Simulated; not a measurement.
## KI (model cell, started as layered BN type): heat capacity C_V against temperature, fitted and tested on a withheld row

System: KI (model cell, started as layered BN type), 2 K and 2 I in the cell, space group P6_3/mmc. Cell as run: a = 5.975, b = 5.975, c = 6.950 Å, angles 90.0, 90.0, 120.0°, 4 atoms. From the study “KI (model cell, started as layered BN type): phonons and vibrational spectra”.

Method: DFT PBEsol, scalar-relativistic, plane waves, PAW; PAW set soft_1. Settings shared by all rows: cutoff 420 eV, 6×6×4 k-mesh, 2×2×2 q-mesh, fixed occupations, PAW set soft 1. The program's warnings: phonon interpolation lacks quadrupole term. Without the field, the optical modes at Γ span 29 to 111 cm⁻¹. With the macroscopic field of the longitudinal modes the top of the zone-centre spectrum lies at 138 cm⁻¹, against 111 cm⁻¹ without it. Spin-orbit coupling is left out, which can matter for the heavy elements here. The starting cell was built on a prototype and not taken from a measurement, so the phase need not exist. These are harmonic frequencies at zero temperature: anharmonic shifts, linewidths and thermal expansion are left out.

Harmonic thermodynamic functions per atom, from the density of states. Interpolated from a 2×2×2 q mesh.

The table, with one value held back:

```
temperature (K)  heat capacity C_V (J/mol-atom/K)
              0                              0.00
             50                             17.26
            100                             22.44
            200                                 ?
            300                             24.64
            400                             24.77
            500                             24.83
            600                             24.86
            700                             24.88
            800                             24.90
            900                             24.90
           1000                             24.91
```

Q: What heat capacity C_V should the row at temperature = 200 K hold? Fit a suitable law to the other rows.

**Law.** At high temperature the harmonic heat capacity approaches 3R as C_V = 3R (1 − Θ²/20T² + b/T⁴), a parabola in 1/T², with Θ the second-moment Debye temperature. Only rows above 0.85 × 3R are used. In symbols, C_V = c0 + c1 w + c2 w², w = 10⁴/T², with heat capacity C_V in J/mol-atom/K.

**Fit.** Least squares on 9 rows gives c0 = 24.9365, c1 = -2.6865 and c2 = 0.19009.

```
temperature (K)         w  computed     fit  computed − fit
            100         1     22.44  22.440           0.000
            300   0.11111     24.64  24.640           0.000
            400    0.0625     24.77  24.769           0.001
            500      0.04     24.83  24.829           0.001
            600  0.027778     24.86  24.862          -0.002
            700  0.020408     24.88  24.882          -0.002
            800  0.015625     24.90  24.895           0.005
            900  0.012346     24.90  24.903          -0.003
           1000      0.01     24.91  24.910           0.000
```

The intercept, 24.94, stands against 3R = 24.94 J/(mol K). From the linear term, Θ = √(−20 × 10⁴ c1 / c0) = 147 K.

**Prediction.** At temperature = 200 K, w = 0.25, so the law predicts 24.277 J/mol-atom/K. The computed value is 24.27 J/mol-atom/K, within one unit of its last digit of the prediction. The row lies between fitted rows, so this is an interpolation. The miss is of the size of the rounding of the printed values.

Cost of the run (DFPT phonons, PBEsol, KI, 4 atoms, k-mesh 6×6×4, cutoff 420 eV, q-mesh 2×2×2): 2.3 min of wall time on 4 threads of Intel Xeon Platinum 8259CL at 2.50GHz (Skylake/Cascade Lake), shared host.

[Logs are printed without paths, hosts, clocks, repeated set-up lines and the standing remarks that a program may print on its own settings, such as how far it seeks lower states.]

[Hosts, paths, dates, database ids (printed as entryN), source tags and the programs' standing remarks are cut or masked in the printed files.]
